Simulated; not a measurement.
# HfN/WSe2/NbC: predicting the current at a higher bias

How it was computed: unnamed code, plane waves with PAW datasets, PBE. The lower electrode is HfN (rock salt 111), the upper NbC (rock salt 111) and the barrier 9 atomic planes of WSe2 (3R layers), 21.6 Å between the electrodes' last planes; the interfaces come from a short slab relaxed first (with D3(BJ) where the barrier is layered). Density and potential are solved under bias with the ions held; a positive bias raises the lower lead's Fermi level. The zero-bias conductance is G₀ = 2.80e10 S/m². The mesh check is the change of the current on every other mesh point.

The runs shown:

```
V (V)  J (ampere/m²)  J / G₀V  mesh check (%)  lead misfit (meV)
−0.20        −6.21e9   1.1078               6                 70
+0.20         5.54e9   0.9897               1                 72
```

Q: Write J = G₀V (1 + aV + bV²), the first terms of a series in the bias, fix a and b from the two rows, and predict J at +0.5 V.

**Worked fit.** The odd part gives a = (0.9897 − 1.1078) / (2 × 0.2) = −0.295 V⁻¹, and the even part b = ((0.9897 + 1.1078) / 2 − 1) / 0.2² = 1.219 V⁻². At 0.5 V the bracket is 1 + (−0.148) + (0.305) = 1.157, so J = 1.62e10 ampere/m².

**The withheld run.** The run gave 1.59e10 ampere/m² (J / G₀V = 1.135), with a mesh check of 1 %. The prediction is 1.02 times that, a miss under 10 %.

Caveats: The interfaces are ideal, one cell wide, strained to a common net and relaxed from one registry with their symmetry kept. No spin-orbit coupling, phonons, disorder or image charges enter. The rows shown are chosen by tests on error estimates (under 100 to 120 %), lead steps (under 150 meV, though the program warns over 25), intact interfaces and, for fits, a steady trend in the rows shown; the data set holds 87 series of this kind, and not all pass.

Wall times in the study that this comes from, which may hold more runs than are used here (cutoff 420 eV), all on 4 threads of Arm Neoverse V1, shared host:

| run | level | formula | atoms | k-mesh | wall time |
| --- | --- | --- | --- | --- | --- |
| cell relaxation | PBE+D3(BJ) | HfN | 6 | 12×12×4 | 29 s |
| cell relaxation | PBE+D3(BJ) | NbC | 6 | 12×12×4 | 11 s |
| relaxation of atoms | PBE+D3(BJ) | HfNbWCSe2N | 14 | 8×8×1 | 2.1 min |
| SCF and current under bias | PBE | Hf8Nb9W3C8Se6N9 | 43 | 12×12×1 | 1.6 h |

[Logs are printed without paths, hosts, clocks, repeated set-up lines and the standing remarks that a program may print on its own settings, such as how far it seeks lower states.]
